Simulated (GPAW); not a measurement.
# HfS2 (1T monolayer): G0W0 on several meshes in GPAW

How does the mesh move the gap of HfS2 (1T monolayer)?

Method: LDA and many-body steps on it, plane waves, in GPAW 26.7.0.

**1. The structure**

The cell holds 3 atoms: 1 Hf and 2 S. Its edges and angles: a = 3.565 Å, b = 3.565 Å, c = 14.300 Å, α = 90.0°, β = 90.0°, γ = 120.0°. Vacuum lies along c.

Structure file:

```xyz
3
Lattice="3.5649 0.0000 0.0000 -1.7825 3.0873 0.0000 0.0000 0.0000 14.3000" Properties=species:S:1:pos:R:3
Hf    0.0000    0.0000    7.1500
S     0.0000    2.0582    8.5891
S     1.7825    1.0291    5.7109
```

The structure was relaxed with LDA. The runs that relaxed it are not among those shown. Spin-orbit coupling is left out unless a step names it.

**2. Empty states on the mesh, 12×12×1 mesh, 367 bands**

This step: GPAW 26.7.0; DFT, LDA, plane waves, PAW.

The sums over transitions need many empty states on a uniform mesh; this step solves for them.

File run.py:

```python
import json
import numpy as np
from gpaw.mpi import world
from gpaw import GPAW

calc = GPAW('gs.gpw').fixed_density(kpts={'size': (12, 12, 1), 'gamma': True},
    parallel={'domain': 1, 'band': 1},
    txt='nscf.txt')
calc.diagonalize_full_hamiltonian(nbands=367)
calc.write('full.gpw', mode='all')
res = {}
kpts = calc.get_ibz_k_points()
res['kpts'] = kpts
res['eigenvalues'] = [calc.get_eigenvalues(kpt=k) for k in range(len(kpts))]
res['n_electrons'] = calc.get_number_of_electrons()

if world.rank == 0:
    with open('result.json', 'w') as f:
        json.dump(res, f, default=lambda x: x.tolist())
```

On the command line:

```sh
$ mpirun -n 16 gpaw python run.py
```

Numbers of over 12 decimals in the logs are rounded to 6 here.

The log of the run:

```text
Diagonalizing LCAO Hamiltonian
Converting LCAO to pw mode
convergence criteria:
- Maximum integral of absolute [eigenst]ate change: 4e-08 eV^2 / valence electron
maximum number of iterations: 100

SCF iterations
|iter     |     time |      energy | eigst |  dens |
|iter:   1|  |             | +0.68 |       |
|iter:   2|  |             | -0.59 |       |
|iter:   3|  |             | -1.63 |       |
[...]
|iter:  12|  |             | -6.82 |       |
|iter:  13|  |             | -7.32 |       |
|iter:  14|  |             | -7.71c|       |
SCF steps: 14
  __  _  _
 | _ |_)|_||  |
 |__||  | ||/\| - 26.7.0

Input parameters:
  mode=PW(ecut=450.000000),
  convergence={'density': 1e-06, 'bands': -3},
  gpts=array([18, 18, 70]),
  kpts=MonkhorstPack(size=(12, 12, 1), gamma=True),
  maxiter=100,
  nbands=19,
  occupations=Occupations(name='fermi-dirac', width=0.001, fixmagmom=False),
  parallel={'domain': 1, 'band': 1},
  xc=XC(name='LDA')
Matrix size: 3421x3421
# Writing to full.gpw (mode='all')
  [... matrices ...]

timing:  # [seconds]
  Total: 84.592  # ━━━━━━━━━━━━━━━━━━━━━━━━━━━━━━━━━━━━━━━━━━━━━━━━━━━━━━━━━━
```

Elapsed: 89 s, on 16 MPI ranks of Arm Neoverse V2, shared host; peak memory 14 GiB; 23 min of CPU time.

This step gave:

```
gap                                                           : 1.002 eV
k of the valence top                                          : 0, 0, 0
k of the conduction bottom                                    : 0.5, 0.5, 0
least direct gap                                              : 1.873 eV
k points computed                                             : 19
lowest point of the top converged band, above the valence top : 97.2421 eV
```

On this mesh the gap is 1.002 eV.

**3. 12×12×1**

G0W0 replaces the xc potential by the self-energy, built once from these orbitals. Only a window of levels is corrected, while the sums run over the empty bands that the input names.

This step: G0W0 on LDA, plane waves, PAW.

File run.py:

```python
import json
import numpy as np
from gpaw.mpi import world
from gpaw.response.g0w0 import G0W0

gw = G0W0('full.gpw',
    filename='gw',
    kpts=[0, 18],
    bands=(10, 14),
    ecut=60,
    nbands=166,
    truncation='2D',
    integrate_gamma='sphere',
    q0_correction=True,
    frequencies={'type': 'nonlinear', 'domega0': 0.15, 'omega2': 15.0},
    eta=0.1,
    nblocksmax=True)
gw.calculate()
res = {mode: {k: v for k, v in r.items() if k != 'sigma_eskwn'}
       for mode, r in gw.all_results.items()}

if world.rank == 0:
    with open('result.json', 'w') as f:
        json.dump(res, f, default=lambda x: x.tolist())
```

On the command line:

```sh
$ mpirun -n 16 gpaw python run.py
```

The log of the run:

```text
Using integrator: PointIntegrator
NonLinearFrequencyDescriptor(from 0.000 to 121.535 eV, 187 points)
Nonperiodic BCs:  [False False  True]
Using integrator: PointIntegrator
NonLinearFrequencyDescriptor(from 0.000 to 121.535 eV, 187 points)
Nonperiodic BCs:  [False False  True]
Applying analytical 2D correction to W:
    Evaluating Gamma point contribution to W on a 13x13x1 grid
  ___  _ _ _
 |   || | | |
 | | || | | |
 |__ ||_____|
 |___|

BZ k-points: Symmetries present (total): 12

  [... matrices ...]
144 k-points: 12 x 12 x 1 Monkhorst-Pack grid + [1/24,1/24,0.000000]
19 k-points in the irreducible part of the Brillouin zone
       k-points in crystal coordinates                weights
   0:    -0.00000000   -0.00000000    0.00000000          1/144
   1:     0.08333333   -0.00000000    0.00000000          6/144
   2:     0.16666667   -0.08333333    0.00000000          6/144
   3:     0.16666667   -0.00000000    0.00000000          6/144
   4:     0.25000000   -0.08333333    0.00000000         12/144
   5:     0.25000000   -0.00000000    0.00000000          6/144
   6:     0.33333333   -0.16666667    0.00000000          6/144
   7:     0.33333333   -0.08333333    0.00000000         12/144
   8:     0.33333333   -0.00000000    0.00000000          6/144
   9:     0.33333333    0.33333333    0.00000000          2/144
          ...
  18:     0.50000000    0.50000000    0.00000000          3/144

Distributing spins, k-points and bands (1 x 2 x 4) over 2 processes
Number of blocks: 8

Quasi particle states:
k-points (IBZ indices): [0, 18]
Band range: (10, 14)
  [... matrices ...]
Computational parameters:
Plane wave cut-off: 60 eV
Number of bands: 166
Coulomb cutoff: 2D
Broadening: 0.1 eV

fxc modes: GW
Kernel: RPA
Using full-frequency real axis integration
Summing all q:

Calculating screened Coulomb potential
2D Coulomb truncation
NonLinearFrequencyDescriptor(from 0.000 to 121.535 eV, 187 points)
Removing empty qpoint cache files...

Calculating chi0 body with:
    Ground state adapter containing:
    Number of spins: 1
    Number of kpoints: 144
    Number of irreducible kpoints: 19
    Number of completely occupied states: 12
    Number of partially occupied states: 12
    Occupied states memory: 4.15283203125 M / cpu

    Linear response parametrization:
    q_c: [-2.0816681711721685e-17, -2.0816681711721685e-17, 0.0]
    Number of frequency points: 187
    Planewave cutoff: 60.0
    Number of bands: 166
    Number of planewaves: 163
    Broadening (eta): 0.1
    comm.size: 16
    kncomm.size: 2
    blockcomm.size: 8

    Memory estimate of potentially large arrays:
        chi0_wGG: 9.476477 M / cpu
Integrating chi0 body.

Symmetries of q_c:
    Direct symmetries (Uq -> q): 12
    Indirect symmetries (TUq -> q): 0
In total 12 allowed symmetries.

  [... matrices ...]
19 groups of equivalent kpoints. 86.805556% reduction.

Integral kind: spectral function
Integrating chi0 head and wings.

Symmetries of q_c:
    Direct symmetries (Uq -> q): 12
    Indirect symmetries (TUq -> q): 0
In total 12 allowed symmetries.

  [... matrices ...]
19 groups of equivalent kpoints. 86.805556% reduction.

Integral kind: spectral function wings

Calculating chi0 body with:
    Ground state adapter containing:
    Number of spins: 1
    Number of kpoints: 144
    Number of irreducible kpoints: 19
    Number of completely occupied states: 12
    Number of partially occupied states: 12
[... the further q-points ...]

Results:
f:      Occupation numbers
eps:     KS-eigenvalues [eV]
vxc:     KS vxc [eV]
exx:     Exact exchange [eV]
sigma:   Self-energies [eV]
dsigma:  Self-energy derivatives
Z:       Renormalization factors
qp:      QP-energies [eV]

k-point 0 (0): (-0.000, -0.000, 0.000)                GW
band       f     eps     vxc     exx   sigma  dsigma       Z      qp
                                                                   GW
  10   1.000  -1.554 -16.318 -18.199   1.520  -0.349   0.741  -1.822
  11   1.000  -1.554 -16.318 -18.199   1.520  -0.349   0.741  -1.822
  12   0.000   0.320 -16.456 -11.044  -3.616  -0.347   0.743   1.654
  13   0.000   0.320 -16.456 -11.044  -3.616  -0.347   0.743   1.654

k-point 1 (18): (0.500, 0.500, 0.000)                GW
band       f     eps     vxc     exx   sigma  dsigma       Z      qp
                                                                   GW
  10   1.000  -2.972 -14.999 -17.882   2.232  -0.409   0.710  -3.434
  11   1.000  -2.644 -15.852 -18.395   2.008  -0.371   0.730  -3.035
  12   0.000  -0.552 -15.035 -10.531  -2.983  -0.334   0.749   0.588
  13   0.000   2.553 -18.823 -12.014  -4.688  -0.344   0.744   4.131
```

Wall time 2.8 min (16 MPI ranks); peak memory 5.6 GiB; 44 min of CPU time.

Numbers from this step:

```
G0W0 gap on the points computed              : 2.410 eV
least direct G0W0 gap on the computed points : 3.475 eV
Z at the valence top                         : 0.7411
Z at the conduction bottom                   : 0.7494
starting gap on the mesh                     : 1.002 eV
k of the valence top                         : 0, 0, 0
k of the conduction bottom                   : 0.5, 0.5, 0
```

The gap on the mesh goes from 1.00 eV to 2.41 eV, a correction of +1.41 eV.

**4. Empty states on the mesh, 6×6×1 mesh, 176 bands**

This step: DFT, LDA, plane waves, PAW.

File run.py:

```python
import json
import numpy as np
from gpaw.mpi import world
from gpaw import GPAW

calc = GPAW('gs.gpw').fixed_density(kpts={'size': (6, 6, 1), 'gamma': True},
    nbands=205,
    convergence={'bands': 176},
    txt='nscf.txt')
calc.write('full.gpw', mode='all')
res = {}
kpts = calc.get_ibz_k_points()
res['kpts'] = kpts
res['eigenvalues'] = [calc.get_eigenvalues(kpt=k) for k in range(len(kpts))]
res['n_electrons'] = calc.get_number_of_electrons()

if world.rank == 0:
    with open('result.json', 'w') as f:
        json.dump(res, f, default=lambda x: x.tolist())
```

On the command line:

```sh
$ mpirun -n 16 gpaw python run.py
```

The log of the run:

```text
Diagonalizing LCAO Hamiltonian
Converting LCAO to pw mode
convergence criteria:
- Maximum integral of absolute [eigenst]ate change: 4e-08 eV^2 / valence electron
maximum number of iterations: 100

SCF iterations
|iter     |     time |      energy | eigst |  dens |
|iter:   1|  |             | +4.29 |       |
|iter:   2|  |             | +3.10 |       |
|iter:   3|  |             | +1.97 |       |
[...]
|iter:  13|  |             | -6.64 |       |
|iter:  14|  |             | -7.08 |       |
|iter:  15|  |             | -7.49c|       |
SCF steps: 15
  __  _  _
 | _ |_)|_||  |
 |__||  | ||/\| - 26.7.0

Input parameters:
  mode=PW(ecut=450.000000),
  convergence={'bands': 176},
  gpts=array([18, 18, 70]),
  kpts=MonkhorstPack(size=(6, 6, 1), gamma=True),
  maxiter=100,
  nbands=205,
  occupations=Occupations(name='fermi-dirac', width=0.001, fixmagmom=False),
  parallel={},
  xc=XC(name='LDA')
# Writing to full.gpw (mode='all')
  [... matrices ...]

timing:  # [seconds]
  Total: 0.082  # ━━━━━━━━━━━━━━━━━━━━━━━━━━━━━━━━━━━━━━━━━━━━━━━━━━━━━━━━━━━
```

Run time: 17 s. Hardware: 16 MPI ranks; peak memory 2.6 GiB; 4.3 min of CPU time.

This step gave:

| Item | Value |
| --- | --- |
| gap | 1.002 eV |
| k of the valence top | 0, 0, 0 |
| k of the conduction bottom | 0.5, 0.5, 0 |
| least direct gap | 1.873 eV |
| k points computed | 7 |
| lowest point of the top converged band, above the valence top | 58.7431 eV |

On this mesh the gap is 1.002 eV.

**5. 6×6×1**

This step: G0W0 on LDA, plane waves, PAW.

File run.py:

```python
import json
import numpy as np
from gpaw.mpi import world
from gpaw.response.g0w0 import G0W0

gw = G0W0('full.gpw',
    filename='gw',
    kpts=[0, 6],
    bands=(10, 14),
    ecut=60,
    nbands=166,
    truncation='2D',
    integrate_gamma='sphere',
    q0_correction=True,
    frequencies={'type': 'nonlinear', 'domega0': 0.15, 'omega2': 15.0},
    eta=0.1,
    nblocksmax=True)
gw.calculate()
res = {mode: {k: v for k, v in r.items() if k != 'sigma_eskwn'}
       for mode, r in gw.all_results.items()}

if world.rank == 0:
    with open('result.json', 'w') as f:
        json.dump(res, f, default=lambda x: x.tolist())
```

On the command line:

```sh
$ mpirun -n 16 gpaw python run.py
```

The log of the run:

```text
Using integrator: PointIntegrator
NonLinearFrequencyDescriptor(from 0.000 to 121.535 eV, 187 points)
Nonperiodic BCs:  [False False  True]
Using integrator: PointIntegrator
NonLinearFrequencyDescriptor(from 0.000 to 121.535 eV, 187 points)
Nonperiodic BCs:  [False False  True]
Applying analytical 2D correction to W:
    Evaluating Gamma point contribution to W on a 25x25x1 grid
  ___  _ _ _
 |   || | | |
 | | || | | |
 |__ ||_____|
 |___|

BZ k-points: Symmetries present (total): 12

  [... matrices ...]
36 k-points: 6 x 6 x 1 Monkhorst-Pack grid + [1/12,1/12,0.000000]
7 k-points in the irreducible part of the Brillouin zone
       k-points in crystal coordinates                weights
   0:     0.00000000    0.00000000    0.00000000          1/36
   1:     0.16666667    0.00000000    0.00000000          6/36
   2:     0.33333333   -0.16666667    0.00000000          6/36
   3:     0.33333333    0.00000000    0.00000000          6/36
   4:     0.33333333    0.33333333    0.00000000          2/36
   5:     0.50000000    0.33333333    0.00000000         12/36
   6:     0.50000000    0.50000000    0.00000000          3/36

Distributing spins, k-points and bands (1 x 2 x 4) over 2 processes
Number of blocks: 8

Quasi particle states:
k-points (IBZ indices): [0, 6]
Band range: (10, 14)
  [... matrices ...]
Computational parameters:
Plane wave cut-off: 60 eV
Number of bands: 166
Coulomb cutoff: 2D
Broadening: 0.1 eV

fxc modes: GW
Kernel: RPA
Using full-frequency real axis integration
Summing all q:

Calculating screened Coulomb potential
2D Coulomb truncation
NonLinearFrequencyDescriptor(from 0.000 to 121.535 eV, 187 points)
Removing empty qpoint cache files...

Calculating chi0 body with:
    Ground state adapter containing:
    Number of spins: 1
    Number of kpoints: 36
[...]
q_c: [1.3877787807814457e-17, 1.3877787807814457e-17, 0.0]
    Number of frequency points: 187
    Planewave cutoff: 60.0
    Number of bands: 166
    Number of planewaves: 163
    Broadening (eta): 0.1
    comm.size: 16
    kncomm.size: 2
    blockcomm.size: 8

    Memory estimate of potentially large arrays:
        chi0_wGG: 9.476477 M / cpu
Integrating chi0 body.

Symmetries of q_c:
    Direct symmetries (Uq -> q): 12
    Indirect symmetries (TUq -> q): 0
In total 12 allowed symmetries.

  [... matrices ...]
7 groups of equivalent kpoints. 80.555556% reduction.

Integral kind: spectral function
Integrating chi0 head and wings.

Symmetries of q_c:
    Direct symmetries (Uq -> q): 12
    Indirect symmetries (TUq -> q): 0
In total 12 allowed symmetries.

  [... matrices ...]
7 groups of equivalent kpoints. 80.555556% reduction.

Integral kind: spectral function wings

Calculating chi0 body with:
    Ground state adapter containing:
    Number of spins: 1
    Number of kpoints: 36
    Number of irreducible kpoints: 7
    Number of completely occupied states: 12
    Number of partially occupied states: 12
[... the further q-points ...]

Results:
f:      Occupation numbers
eps:     KS-eigenvalues [eV]
vxc:     KS vxc [eV]
exx:     Exact exchange [eV]
sigma:   Self-energies [eV]
dsigma:  Self-energy derivatives
Z:       Renormalization factors
qp:      QP-energies [eV]

k-point 0 (0): (0.000, 0.000, 0.000)                GW
band       f     eps     vxc     exx   sigma  dsigma       Z      qp
                                                                   GW
  10   1.000  -1.554 -16.318 -18.290   1.566  -0.361   0.735  -1.852
  11   1.000  -1.554 -16.318 -18.290   1.566  -0.361   0.735  -1.852
  12   0.000   0.320 -16.456 -10.977  -3.638  -0.358   0.737   1.675
[...]
k-point 1 (6): (0.500, 0.500, 0.000)                GW
band       f     eps     vxc     exx   sigma  dsigma       Z      qp
                                                                   GW
[...]
12   0.000  -0.552 -15.035 -10.473  -2.993  -0.347   0.743   0.613
  13   0.000   2.553 -18.823 -12.012  -4.646  -0.360   0.735   4.145
```

Run time: 27 s. Hardware: 16 MPI ranks; peak memory 5 GiB.

Numbers from this step:

```yaml
g0w0_gap_on_the_points_computed: 2.465 eV
least_direct_g0w0_gap_on_the_computed_points: 3.527 eV
z_at_the_valence_top: 0.7346
z_at_the_conduction_bottom: 0.7425
starting_gap_on_the_mesh: 1.002 eV
k_of_the_valence_top: 0, 0, 0
k_of_the_conduction_bottom: 0.5, 0.5, 0
```

Against G0W0 in GPAW (12×12×1 mesh, 166 bands, screening to 60 eV, full frequency, Hilbert transform), the gap moves by +0.056 eV.

**6. Side by side**

Times are wall times on 16 MPI ranks of Arm Neoverse V2, shared host, good to a factor of about two.

| run | mesh | bands | screening cutoff (eV) | DFT gap (eV) | gap on the mesh (eV) | direct (eV) | time |
| --- | --- | --- | --- | --- | --- | --- | --- |
| 12×12×1 | 12×12×1 | 166 | 60 | 1.002 | 2.410 | 3.475 | 2.8 min |
| 6×6×1 | 6×6×1 | 166 | 60 | 1.002 | 2.465 | 3.527 | 27 s |

**7. Results**

| Item | Value |
| --- | --- |
| 12×12×1 | 2.410 eV |
| 6×6×1 | 2.465 eV |
| known limits | not at the basis limit; no spin-orbit coupling |

**Reading.** 6×6×1: +0.056 eV against 12×12×1. Bands and cutoff are finite, so the gap is not at the basis limit. The miss can reach some tenths of an eV and take either sign; the mesh is an error of its own. These stock PAW sets were not made for GW; the filled d or f shell of Hf lies in the frozen core, which bears on start and correction. In the G0W0 runs levels were corrected at 2 k points alone, so a gap called «on the mesh» is the least over those, and an edge elsewhere would be missed. The many-body steps are scalar-relativistic: spin-orbit coupling is not in them.

[Paths, hosts, dates, memory and timing lines, banners, echoed tables and standing remarks are left out of the program output.]

[Logs are printed without paths, hosts, clocks, repeated set-up lines and the standing remarks that a program may print on its own settings, such as how far it seeks lower states.]

[Runs of the session that timed out or met a known fault of the program may be left out.]

[Hosts, paths, dates, database ids (printed as entryN), source tags and the programs' standing remarks are cut or masked in the printed files.]
